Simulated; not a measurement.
# Electron–phonon scattering in BaNiSn in the AlB2 type

How good a conductor is BaNiSn in the AlB2 type when only phonons scatter, and how much computing does the answer need?

Program: an electronic-structure code. Level of theory: DFT PBE, scalar-relativistic, plane waves, PAW; PAW set soft_1. Results are calculated unless marked as measured.

The structure was built from a prototype and need not be the compound's stable phase.

## 1. The starting structure

It takes space group P-6m2 (No. 187, hexagonal). Conventional cell: a = 4.809 Å, b = 4.809 Å, c = 5.050 Å, α = 90.00°, β = 90.00°, γ = 120.00°. Nearest to Ba lie 6 Sn at 3.75 Å and 6 Ni at 3.75 Å. Nearest to Sn lie 3 Ni at 2.78 Å and 6 Ba at 3.75 Å. Ni has 3 Sn at 2.78 Å and 6 Ba at 3.75 Å nearest. Farther neighbours are not listed.

Structure file:

```cif
data_structure
_symmetry_space_group_name_H-M 'P-6m2'
_symmetry_Int_Tables_number 187
_cell_length_a 4.8094
_cell_length_b 4.8094
_cell_length_c 5.0499
_cell_angle_alpha 90.000
_cell_angle_beta 90.000
_cell_angle_gamma 120.000
_cell_volume 101.16
loop_
_atom_site_label
_atom_site_type_symbol
_atom_site_symmetry_multiplicity
_atom_site_Wyckoff_symbol
_atom_site_fract_x
_atom_site_fract_y
_atom_site_fract_z
_atom_site_occupancy
Ba1 Ba 1 a 0.00000 0.00000 0.00000 1
Sn1 Sn 1 d 0.33333 0.66667 0.50000 1
Ni1 Ni 1 f 0.66667 0.33333 0.50000 1
```

## 2. Relaxing cell and atoms

The structure is brought to rest under this functional.

Input file input.yaml:

```yaml
crystal:
  lattice:
    - [4.80941, 0.0, 0.0]
    - [-2.4047, 4.16507, 0.0]
    - [0.0, 0.0, 5.04988]
  atoms:
    - { symbol: Ba, position: [0.0, 0.0, 0.0] }
    - { symbol: Sn, position: [0.33333333, 0.66666667, 0.5] }
    - { symbol: Ni, position: [0.66666667, 0.33333333, 0.5] }
kpoints:
  mp_grid: { grid: [9, 9, 6] }
hamiltonian:
  xc: pbe
  pseudopotentials: { kind: paw, paw: { folder: soft_1 } }
scf:
  occupations: { method: gaussian, width: 0.1 }
output:
  forces: true
  stress: true
  eigenvalues: true
relax:
  adjacent_minimum: "off"
  f_tol: 0.005
  max_steps: 80
  cell: { stress_tol: 0.05 }
```

Run with:

```
$ dft run input.yaml --threads 4 --pin off --max-ram 12288MiB --backend cpu --events-out ev --progress --plain --runs-dir out
```

Numbers of over 12 decimals in the logs are rounded to 6 here.

The program printed:

```text
Engine: dft, x86_64-unknown-linux-gnu
Pseudopotentials: kind: paw
Pseudopotential: Ba, paw, valence charge 10, recommended cutoff 420 eV (normal), soft_1/Ba.paw
Pseudopotential: Sn, paw, valence charge 14, recommended cutoff 420 eV (normal), soft_1/Sn.paw
Pseudopotential: Ni, paw, valence charge 18, recommended cutoff 420 eV (normal), soft_1/Ni.paw
Functional definition: PBE
  parameter kappa = 0.804
  parameter beta = 0.066725
  exchange = pbe_x(kappa = kappa, mu = beta*pi^2/3)
  correlation = pbe_c(beta = beta)
Crystal: 3 atoms, lattice volume = 101.157 Å³
Basis set: ecut = 420 eV, 1961 PW (Γ), exchange–correlation on 72×72×72 points (8 copies of the dense FFT grid, shifted against one another)
Bands: 26, of which v1, the nominal top of the filled ones, is band 21 counted from 1 (20 counted from 0)
Symmetry: 12 space group operations
Space group: P-6m2 (ITA 187), of the structure as read, at distance tolerance 4.7e-5 Å
k-points: 48 of 486 (time reversal used)
Non-local potential: Ba, projectors of the file, l = 0: 3, l = 1: 2, l = 2: 2, l = 3: 2
Non-local potential: Sn, projectors of the file, l = 0: 2, l = 1: 2, l = 2: 2, l = 3: 1
Non-local potential: Ni, projectors of the file, l = 0: 3, l = 1: 2, l = 2: 3, l = 3: 1
PAW form: soft (Blöchl's): semilocal exchange-correlation on the pseudo side does not see the compensation charge
PAW one-centre angular grid: Ba, 194 points (default); XC on 64 Gauss nodes
PAW one-centre angular grid: Sn, 590 points (default); XC on 64 Gauss nodes
PAW one-centre angular grid: Ni, 590 points (default); XC on 64 Gauss nodes
Initial density: superposition of atomic densities (chi_scale 0.1, normalization cell, long waves kept (reshape's long-wave potential 0.00 eV rms))
Initial wavefunctions: pseudopotential atomic-orbital guess
Functional: x = pbe(κ = 0.804, μ = 0.219515), c = pbe(β = 0.066725)
SCF iter   1: F=—  HF=-17815.264283 eV  |F-HF|=—  |Δ(HF+E_count)|=         —  Δρ=6.25e-2  dr2=4.72e0  ethr=3.10e-3  ⟨swp⟩=9.3  Hψ=6972  notcnv=0
preconditioner: auto → Kerker (q_TF=auto, 2.356 Å⁻¹)  [metal: Δε(μ)=0.026 eV  Ē_g=11.632 eV  σ=0.100 eV  W_gap=0.14  n_scr=20 (ndim 8)  ℏωp=20.9 eV  f_vac=0.000  D(μ)=2.44/eV (n_scr^D=20)]
SCF iter   2: F=—  HF=-17814.675710 eV  |F-HF|=—  |Δ(HF+E_count)|=   5.89e-1  Δρ=1.99e-2  dr2=9.09e-1  ethr=3.10e-3  ⟨swp⟩=4.0  Hψ=2761  notcnv=0  defer=23
SCF iter   3: F=—  HF=-17814.439265 eV  |F-HF|=—  |Δ(HF+E_count)|=   2.36e-1  Δρ=8.05e-3  dr2=1.29e-1  ethr=2.17e-3  ⟨swp⟩=3.0  Hψ=1975  notcnv=0  defer=22
SCF iter   4: F=—  HF=-17814.407385 eV  |F-HF|=—  |Δ(HF+E_count)|=   3.19e-2  Δρ=6.23e-3  dr2=4.09e-2  ethr=3.08e-4  ⟨swp⟩=2.8  Hψ=2342  notcnv=0  defer=21
SCF iter   5: F=—  HF=-17814.406397 eV  |F-HF|=—  |Δ(HF+E_count)|=   9.88e-4  Δρ=1.89e-3  dr2=3.89e-3  ethr=9.75e-5  ⟨swp⟩=2.0  Hψ=1965  notcnv=0  defer=21
SCF iter   6: F=—  HF=-17814.405750 eV  |F-HF|=—  |Δ(HF+E_count)|=   6.48e-4  Δρ=1.36e-3  dr2=2.09e-3  ethr=9.27e-6  ⟨swp⟩=2.0  Hψ=1467  notcnv=0  defer=21
SCF iter   7: F=—  HF=-17814.405766 eV  |F-HF|=—  |Δ(HF+E_count)|=   1.60e-5  Δρ=6.76e-4  dr2=5.68e-4  ethr=4.97e-6  ⟨swp⟩=2.1  Hψ=1706  notcnv=0  defer=21
SCF iter   8: F=—  HF=-17814.405734 eV  |F-HF|=—  |Δ(HF+E_count)|=   3.13e-5  Δρ=9.72e-5  dr2=2.96e-5  ethr=1.35e-6  ⟨swp⟩=1.1  Hψ=1233  notcnv=0  defer=21
SCF iter   9: F=—  HF=-17814.405722 eV  |F-HF|=—  |Δ(HF+E_count)|=   1.20e-5  Δρ=6.00e-5  dr2=5.86e-6  ethr=7.05e-8  ⟨swp⟩=2.0  Hψ=1572  notcnv=0  defer=21
SCF iter  10: F=—  HF=-17814.405722 eV  |F-HF|=—  |Δ(HF+E_count)|=   8.44e-8  Δρ=3.09e-5  dr2=8.21e-7  ethr=1.40e-8  ⟨swp⟩=2.0  Hψ=1475  notcnv=0  defer=21
SCF iter  11: F=-17814.405722 eV  HF=-17814.405722 eV  |F-HF|=3.22e-8  |Δ(HF+E_count)|=   1.05e-7  Δρ=7.49e-6  dr2=7.82e-8  ethr=2.38e-10  ⟨swp⟩=8.0  Hψ=6904  notcnv=0
the search or the solves at the SCF's close seem to have found levels that the self-consistency loop had missed (the run counts 2). By its estimate they hold under 1e-12 electrons; where the run keeps them, the occupations were computed again with them
SCF 1 converged in 11 iterations: F = -17814.405722 eV  dr2 = 7.82e-8
  greatest PAW one-centre occupation: 1.001 electrons in one spin orbital (limit 2), on the Ni atom at site 2 (counted from 0), in its partial waves of l = 1
relax step   1: F+E_penalty+E_count = -17814.40572224 eV  Δ(F+E_penalty+E_count) = +0.000e0 eV  max|allowed force component| = 9.406e-17 eV/Å  Δτ_max = 0.0000 Å  P = -5.239 GPa  Ω = 101.157 Å³  (11 SCF iters, dr2 threshold 1.00e-7 eV, accepted)
Crystal: 3 atoms, lattice volume = 89.808 Å³
Basis set: ecut = 420 eV, 1751 PW (Γ), exchange–correlation on 72×72×72 points (8 copies of the dense FFT grid, shifted against one another)
Initial density: handed on by an earlier stage of this run
Initial wavefunctions: those handed on with the density
iter 1 solved again at ethr=1.68e-4 eV; its pass at ethr=3.10e-3 eV (dr2=7.07e-2 eV) is discarded
SCF iter   1: F=—  HF=-17814.702488 eV  |F-HF|=—  |Δ(HF+E_count)|=         —  Δρ=9.62e-3  dr2=7.16e-2  ethr=1.68e-4  ⟨swp⟩=1.0  Hψ=8448  notcnv=0
preconditioner: auto → Kerker (q_TF=auto, 2.404 Å⁻¹)  [metal: Δε(μ)=0.022 eV  Ē_g=12.458 eV  σ=0.100 eV  W_gap=0.12  n_scr=20 (ndim 8)  ℏωp=22.2 eV  f_vac=0.000  D(μ)=3.85/eV (n_scr^D=28)]
SCF iter   2: F=—  HF=-17814.694303 eV  |F-HF|=—  |Δ(HF+E_count)|=   8.19e-3  Δρ=3.18e-3  dr2=1.30e-2  ethr=1.68e-4  ⟨swp⟩=1.5  Hψ=1283  notcnv=0
SCF iter   3: F=—  HF=-17814.691948 eV  |F-HF|=—  |Δ(HF+E_count)|=   2.36e-3  Δρ=8.81e-4  dr2=1.54e-3  ethr=3.10e-5  ⟨swp⟩=2.1  Hψ=1556  notcnv=0
SCF iter   4: F=—  HF=-17814.691713 eV  |F-HF|=—  |Δ(HF+E_count)|=   2.35e-4  Δρ=5.08e-4  dr2=2.42e-4  ethr=3.67e-6  ⟨swp⟩=2.1  Hψ=1692  notcnv=0
SCF iter   5: F=—  HF=-17814.691732 eV  |F-HF|=—  |Δ(HF+E_count)|=   1.82e-5  Δρ=1.10e-4  dr2=1.41e-5  ethr=5.77e-7  ⟨swp⟩=2.4  Hψ=1756  notcnv=0
SCF iter   6: F=—  HF=-17814.691733 eV  |F-HF|=—  |Δ(HF+E_count)|=   1.25e-6  Δρ=4.89e-5  dr2=3.22e-6  ethr=3.36e-8  ⟨swp⟩=2.0  Hψ=1771  notcnv=0
SCF iter   7: F=—  HF=-17814.691734 eV  |F-HF|=—  |Δ(HF+E_count)|=   6.65e-7  Δρ=1.88e-5  dr2=5.36e-7  ethr=7.67e-9  ⟨swp⟩=2.0  Hψ=2001  notcnv=0
SCF iter   8: F=-17814.691733 eV  HF=-17814.691733 eV  |F-HF|=8.19e-8  |Δ(HF+E_count)|=   8.73e-8  Δρ=9.45e-6  dr2=1.30e-7  ethr=7.14e-10  ⟨swp⟩=6.9  Hψ=6140  notcnv=0
SCF 2 converged in 8 iterations: F = -17814.691733 eV  dr2 = 1.30e-7
[...]
preconditioner: auto → Kerker (q_TF=auto, 2.423 Å⁻¹)  [metal: Δε(μ)=0.041 eV  Ē_g=12.613 eV  σ=0.100 eV  W_gap=0.23  n_scr=20 (ndim 8)  ℏωp=22.7 eV  f_vac=0.000  D(μ)=3.86/eV (n_scr^D=28)]
SCF iter   2: F=—  HF=-17814.714992 eV  |F-HF|=—  |Δ(HF+E_count)|=   1.78e-3  Δρ=1.76e-3  dr2=3.37e-3  ethr=4.59e-5  ⟨swp⟩=1.0  Hψ=1248  notcnv=0
SCF iter   3: F=—  HF=-17814.714588 eV  |F-HF|=—  |Δ(HF+E_count)|=   4.04e-4  Δρ=4.69e-4  dr2=3.74e-4  ethr=8.03e-6  ⟨swp⟩=2.1  Hψ=1923  notcnv=0
SCF iter   4: F=—  HF=-17814.714569 eV  |F-HF|=—  |Δ(HF+E_count)|=   1.92e-5  Δρ=2.71e-4  dr2=6.83e-5  ethr=8.90e-7  ⟨swp⟩=2.0  Hψ=1816  notcnv=0
SCF iter   5: F=—  HF=-17814.714573 eV  |F-HF|=—  |Δ(HF+E_count)|=   4.48e-6  Δρ=5.75e-5  dr2=3.23e-6  ethr=1.63e-7  ⟨swp⟩=2.2  Hψ=1538  notcnv=0
SCF iter   6: F=—  HF=-17814.714574 eV  |F-HF|=—  |Δ(HF+E_count)|=   7.23e-7  Δρ=3.20e-5  dr2=7.41e-7  ethr=7.68e-9  ⟨swp⟩=2.5  Hψ=2251  notcnv=0
SCF iter   7: F=-17814.714574 eV  HF=-17814.714574 eV  |F-HF|=3.82e-8  |Δ(HF+E_count)|=   9.97e-8  Δρ=1.37e-5  dr2=1.51e-7  ethr=7.14e-10  ⟨swp⟩=7.0  Hψ=6729  notcnv=0
SCF 3 converged in 7 iterations: F = -17814.714574 eV  dr2 = 1.51e-7
relax step   3: F+E_penalty+E_count = -17814.71457361 eV  Δ(F+E_penalty+E_count) = -2.284e-2 eV  max|allowed force component| = 1.264e-16 eV/Å  Δτ_max = 0.0000 Å  P = +0.831 GPa  Ω = 85.571 Å³  energy of the carried Pulay correction = +1.831e-3 eV  (7 SCF iters, dr2 threshold 3.00e-7 eV, accepted)
[...]
relax step   4: F+E_penalty+E_count = -17814.71904815 eV  Δ(F+E_penalty+E_count) = -4.475e-3 eV  max|allowed force component| = 1.146e-16 eV/Å  Δτ_max = 0.0000 Å  P = +0.156 GPa  Ω = 86.851 Å³  energy of the carried Pulay correction = +1.672e-3 eV  (6 SCF iters, dr2 threshold 3.00e-7 eV, accepted)
[...]
relax step   5: F+E_penalty+E_count = -17814.72008865 eV  Δ(F+E_penalty+E_count) = -1.040e-3 eV  max|allowed force component| = 8.630e-17 eV/Å  Δτ_max = 0.0000 Å  P = +0.060 GPa  Ω = 87.362 Å³  energy of the carried Pulay correction = +1.616e-3 eV  (6 SCF iters, dr2 threshold 3.00e-7 eV, accepted)
[...]
relax step   6: F+E_penalty+E_count = -17814.72042097 eV  Δ(F+E_penalty+E_count) = -3.323e-4 eV  max|allowed force component| = 7.556e-17 eV/Å  Δτ_max = 0.0000 Å  P = +0.004 GPa  Ω = 87.353 Å³  energy of the carried Pulay correction = +1.615e-3 eV  (6 SCF iters, dr2 threshold 5.78e-8 eV, accepted)
Basis set: ecut = 420 eV, 1739 PW (Γ), exchange–correlation on 60×60×72 points (8 copies of the dense FFT grid, shifted against one another)
Initial wavefunctions: pseudopotential atomic-orbital guess (no wavefunctions were taken with the density)
iter 1 solved again at ethr=5.58e-6 eV; its pass at ethr=3.10e-3 eV (dr2=2.34e-3 eV) is discarded
SCF iter   1: F=—  HF=-17814.718517 eV  |F-HF|=—  |Δ(HF+E_count)|=         —  Δρ=2.00e-4  dr2=1.09e-5  ethr=5.58e-6  ⟨swp⟩=2.5  Hψ=8990  notcnv=0
eigensolver tolerance schedule: the retry pair's looser diagonalisation over-reported the residual by 214.62 of it (diagonalisation noise at 0.63 of the residual, at the tolerance the schedule requests for it); recorded, not acted on — ethr = c·dr2/N_el stays at c = 1.0e-1
preconditioner: auto → Kerker (q_TF=auto, 2.415 Å⁻¹)  [metal: Δε(μ)=0.023 eV  Ē_g=12.615 eV  σ=0.100 eV  W_gap=0.13  n_scr=20 (ndim 8)  ℏωp=22.5 eV  f_vac=0.000  D(μ)=3.84/eV (n_scr^D=28)]
SCF iter   2: F=—  HF=-17814.718524 eV  |F-HF|=—  |Δ(HF+E_count)|=   7.53e-6  Δρ=1.92e-4  dr2=1.70e-5  ethr=2.59e-8  ⟨swp⟩=2.1  Hψ=2277  notcnv=0
SCF iter   3: F=—  HF=-17814.718506 eV  |F-HF|=—  |Δ(HF+E_count)|=   1.89e-5  Δρ=5.93e-5  dr2=1.73e-6  ethr=2.59e-8  ⟨swp⟩=2.0  Hψ=1495  notcnv=0
SCF iter   4: F=—  HF=-17814.718509 eV  |F-HF|=—  |Δ(HF+E_count)|=   3.59e-6  Δρ=1.14e-5  dr2=7.36e-8  ethr=4.11e-9  ⟨swp⟩=2.0  Hψ=1467  notcnv=0
SCF iter   5: F=—  HF=-17814.718509 eV  |F-HF|=—  |Δ(HF+E_count)|=   4.92e-8  Δρ=5.27e-6  dr2=2.57e-8  ethr=1.75e-10  ⟨swp⟩=2.0  Hψ=2250  notcnv=0
SCF iter   6: F=—  HF=-17814.718509 eV  |F-HF|=—  |Δ(HF+E_count)|=  8.15e-10  Δρ=6.49e-7  dr2=3.06e-10  ethr=6.12e-11  ⟨swp⟩=1.1  Hψ=1256  notcnv=0
SCF iter   7: F=-17814.718509 eV  HF=-17814.718509 eV  |F-HF|=3.64e-12  |Δ(HF+E_count)|=  1.02e-10  Δρ=1.48e-7  dr2=2.73e-11  ethr=1.00e-12  ⟨swp⟩=5.2  Hψ=6795  notcnv=0
SCF 7 converged in 7 iterations: F = -17814.718509 eV  dr2 = 2.73e-11
relax step   7: F+E_penalty+E_count = -17814.71850924 eV  Δ(F+E_penalty+E_count) = +1.912e-3 eV  max|allowed force component| = 5.551e-17 eV/Å  Δτ_max = 0.0000 Å  P = +0.006 GPa  Ω = 87.353 Å³  stress off target by 1.98e-2 GPa  SCF on the basis re-selected at this cell (its energy is not comparable with the rows above)  (7 SCF iters)
basis re-selected at this cell: Δ(F+E_penalty+E_count) = +1.912e-3 eV, ΔP = +0.002 GPa vs the last step (what re-selecting the basis moved, of the pressure what is left beyond the Pulay correction that the steps carried, after the strain that the cell walked since its last selection, with what the two solves' SCF thresholds leave and, on support functions, any second-order correction that the steps lacked; it is no measure of the basis error at this ecutwfc). The dense FFT grid was sized anew with the basis: this SCF ran on 30×30×36 points, the steps before it on 36×36×36, so part of this shift can come from that change (see relax.cell in the input reference). [rest of the remark cut]
SCF converged after 7 iterations
Free energy (F): -17814.718509 eV
Harris-Foulkes:  -17814.718509 eV  (|F-HF|=3.64e-12)
Internal energy: -17814.699289 eV  (E = F + TS)
E sigma→0 (E₀):  -17814.708899 eV
Entropy (-TS):   -0.019220 eV (-6.407 meV/atom)
Fermi energy:    9.470276 eV
--- Per-component energies (eV) ---
  E_band       = -558.495408
  E_kinetic    = 668.099304
  E_local      = -6302.677722  (includes V_loc(G=0)·N_el)
  E_nonlocal   = 123.519569
  E_hartree    = 3139.483993
  E_xc         = -435.184298
  E_vxc        = -351.718571  (∫ρ·V_xc dr)
  E_paw        = -11226.966870  (= ΣΔE_a)
  E_vpaw       = -974.687172  (= ΣTr[D̂ρ^β])
  E_aug_tail   = 0.001237  (compensation charges beyond the density's cutoff)
  E_ewald      = -3780.974501
  E_smearing   = -0.019220  (= −TS)
  E_closure    = 0.000000  (closes the sum)
  Σ components = -17814.718509   (vs F -17814.718509, Δ=0.00e0)
--- Forces (eV/Å), atoms counted from 1 ---
  atom   1  Ba    -0.00000000    -0.00000000    -0.00000000
  atom   2  Sn     0.00000000    -0.00000000     0.00000000
  atom   3  Ni     0.00000000    -0.00000000     0.00000000
  max |Σ_I F_I| component: 5.55e-17 eV/Å
--- Stress (GPa, compression-positive) ---
       -0.001155      -0.000000      -0.000000
       -0.000000      -0.001155      -0.000000
       -0.000000      -0.000000       0.019783
  P = ⅓ Tr σ = 0.0058 GPa (0.058 kbar)
--- Band table (eV; the first three rows and the last of 48) ---
  k-point 0: bands = [... 17 lower, 8.3641, 8.3641, 9.3598, 10.3840, 10.6687, 10.6687, 12.3347, 13.7061, ... 1 higher]
  k-point 1: bands = [... 17 lower, 8.3570, 8.3570, 8.7917, 10.8217, 10.8217, 11.0322, 12.5300, 13.0994, ... 1 higher]
  k-point 2: bands = [... 17 lower, 8.3373, 8.3373, 8.5379, 11.2608, 11.2608, 11.9293, 12.5433, 12.5433, ... 1 higher]
  k-point 47: bands = [... 17 lower, 8.2699, 8.3796, 8.4515, 8.4536, 9.4781, 10.5055, 13.9369, 14.2077, ... 1 higher]
--- Relaxed structure (6 steps of the walk, 6 accepted, 1 SCFs on fresh bases) ---
  F+E_penalty+E_count = -17814.71850924 eV   max|allowed force component| = 5.551e-17 eV/Å   (the final SCF, on the basis selected at the relaxed cell)
  cell:  # Å, volume = 87.3529 Å³
    - [4.459729, -2.676862853637738e-6, 6.090726119273593e-18]
    - [-2.229862, 3.862240, -3.0453598935899095e-18]
    - [6.3952627418681994e-18, 0, 5.071424]
  atoms:
    - { symbol: Ba, position: [0, 0, 0] }
    - { symbol: Sn, position: [0.333333, 0.666667, 0.500000] }
    - { symbol: Ni, position: [0.666667, 0.333333, 0.500000] }
```

Run time: 29 s. Hardware: 4 threads of Intel Xeon at 2.80GHz (Skylake/Cascade Lake), shared host; peak memory 0.59 GiB.

This run has no spin polarisation, although Ni can carry a moment.

Relaxation path:

```
step  energy less that of the first step (eV)  largest force component (eV/Å)  pressure (GPa)  volume (Å³)
   1                                   0.0000                          0.0000           -5.24       101.16
   2                                  -0.2860                          0.0000           -1.57        89.81
   3                                  -0.3089                          0.0000            0.83        85.57
   4                                  -0.3133                          0.0000            0.16        86.85
   5                                  -0.3144                          0.0000            0.06        87.36
   6                                  -0.3147                          0.0000            0.00        87.35
  7*                                  -0.3128                          0.0000            0.01        87.35
```

Relaxation steps marked * repeat the geometry before them on a plane-wave basis chosen anew for their cell, so energy and pressure can jump there.

The run keeps the 12 symmetry operations that it works with, so distortions that break them were not tested.

| conventional cell, symmetrised | before | after | change |
| --- | --- | --- | --- |
| a (Å) | 4.809 | 4.460 | -7.3 % |
| b (Å) | 4.809 | 4.460 | -7.3 % |
| c (Å) | 5.050 | 5.071 | +0.4 % |
| volume (Å³/atom) | 33.72 | 29.12 | -13.6 % |

Final coordinates:

```cif
data_structure
_symmetry_space_group_name_H-M 'P 1'
_symmetry_Int_Tables_number 1
_cell_length_a 4.4597
_cell_length_b 4.4597
_cell_length_c 5.0714
_cell_angle_alpha 90.000
_cell_angle_beta 90.000
_cell_angle_gamma 120.000
_cell_volume 87.35
loop_
_atom_site_label
_atom_site_type_symbol
_atom_site_fract_x
_atom_site_fract_y
_atom_site_fract_z
_atom_site_occupancy
Ba1 Ba 0.00000 0.00000 0.00000 1
Sn2 Sn 0.33333 0.66667 0.50000 1
Ni3 Ni 0.66667 0.33333 0.50000 1
```

Numbers from this step:

```yaml
pressure: 0.005825 GPa
volume_per_atom: 29.12 Å³/atom
metallic_on_mesh: yes
gap_on_the_k_mesh: 0 eV
```

The largest force is now zero by symmetry and the largest stress component 0.020 GPa.

## 3. Relaxation

The relaxation is repeated from the new cell as a check.

input.yaml, the sections that differ from step 2:

```yaml
crystal:
  lattice:
    - [4.4597291288, -2.6769e-06, 0.0]
    - [-2.2298622462, 3.862240058, 0.0]
    - [0.0, 0.0, 5.0714237481]
  atoms:
    - { symbol: Ba, position: [0.0, 0.0, 0.0] }
    - { symbol: Sn, position: [0.3333333333, 0.6666666667, 0.5] }
    - { symbol: Ni, position: [0.6666666667, 0.3333333333, 0.5] }
# kpoints, hamiltonian, scf, output, relax: as in step 2
```

The program printed:

```text
[the first part of the log is left out]
  E_vxc        = -351.718573  (∫ρ·V_xc dr)
  E_paw        = -11226.966886  (= ΣΔE_a)
  E_vpaw       = -974.687175  (= ΣTr[D̂ρ^β])
  E_aug_tail   = 0.001237  (compensation charges beyond the density's cutoff)
  E_ewald      = -3780.974501
  E_smearing   = -0.019220  (= −TS)
  E_closure    = -0.000000  (closes the sum)
  Σ components = -17814.718509   (vs F -17814.718509, Δ=0.00e0)
[...]
--- Stress (GPa, compression-positive) ---
       -0.001149      -0.000000       0.000000
       -0.000000      -0.001149       0.000000
        0.000000       0.000000       0.019781
  P = ⅓ Tr σ = 0.0058 GPa (0.058 kbar)
--- Band table (eV; the first three rows and the last of 48) ---
[...]
--- Relaxed structure (1 steps of the walk, 1 accepted, 1 SCFs on fresh bases) ---
[...]
cell:  # Å, volume = 87.3529 Å³
    - [4.459729, -2.6768633942292598e-6, 0.0]
    - [-2.229862, 3.862240, 0.0]
    - [0.0, 0.0, 5.0714237481]
  atoms:
    - { symbol: Ba, position: [0.0, 0.0, 0.0] }
    - { symbol: Sn, position: [0.333333, 0.666667, 0.5] }
    - { symbol: Ni, position: [0.666667, 0.333333, 0.5] }
```

Elapsed: 7.1 s, on 4 threads; peak memory 0.54 GiB.

Little changed from the start: no atom moved by 0.005 Å and no cell edge by 0.1 %.

Numbers from this step:

| Item | Value |
| --- | --- |
| pressure | 0.005827 GPa |

The largest force is now zero by symmetry and the largest stress component 0.020 GPa.

(Continued in part 2 of 4.)

[Logs are printed without paths, hosts, clocks, repeated set-up lines and the standing remarks that a program may print on its own settings, such as how far it seeks lower states.]

[Hosts, paths, dates, database ids (printed as entryN), source tags and the programs' standing remarks are cut or masked in the printed files.]
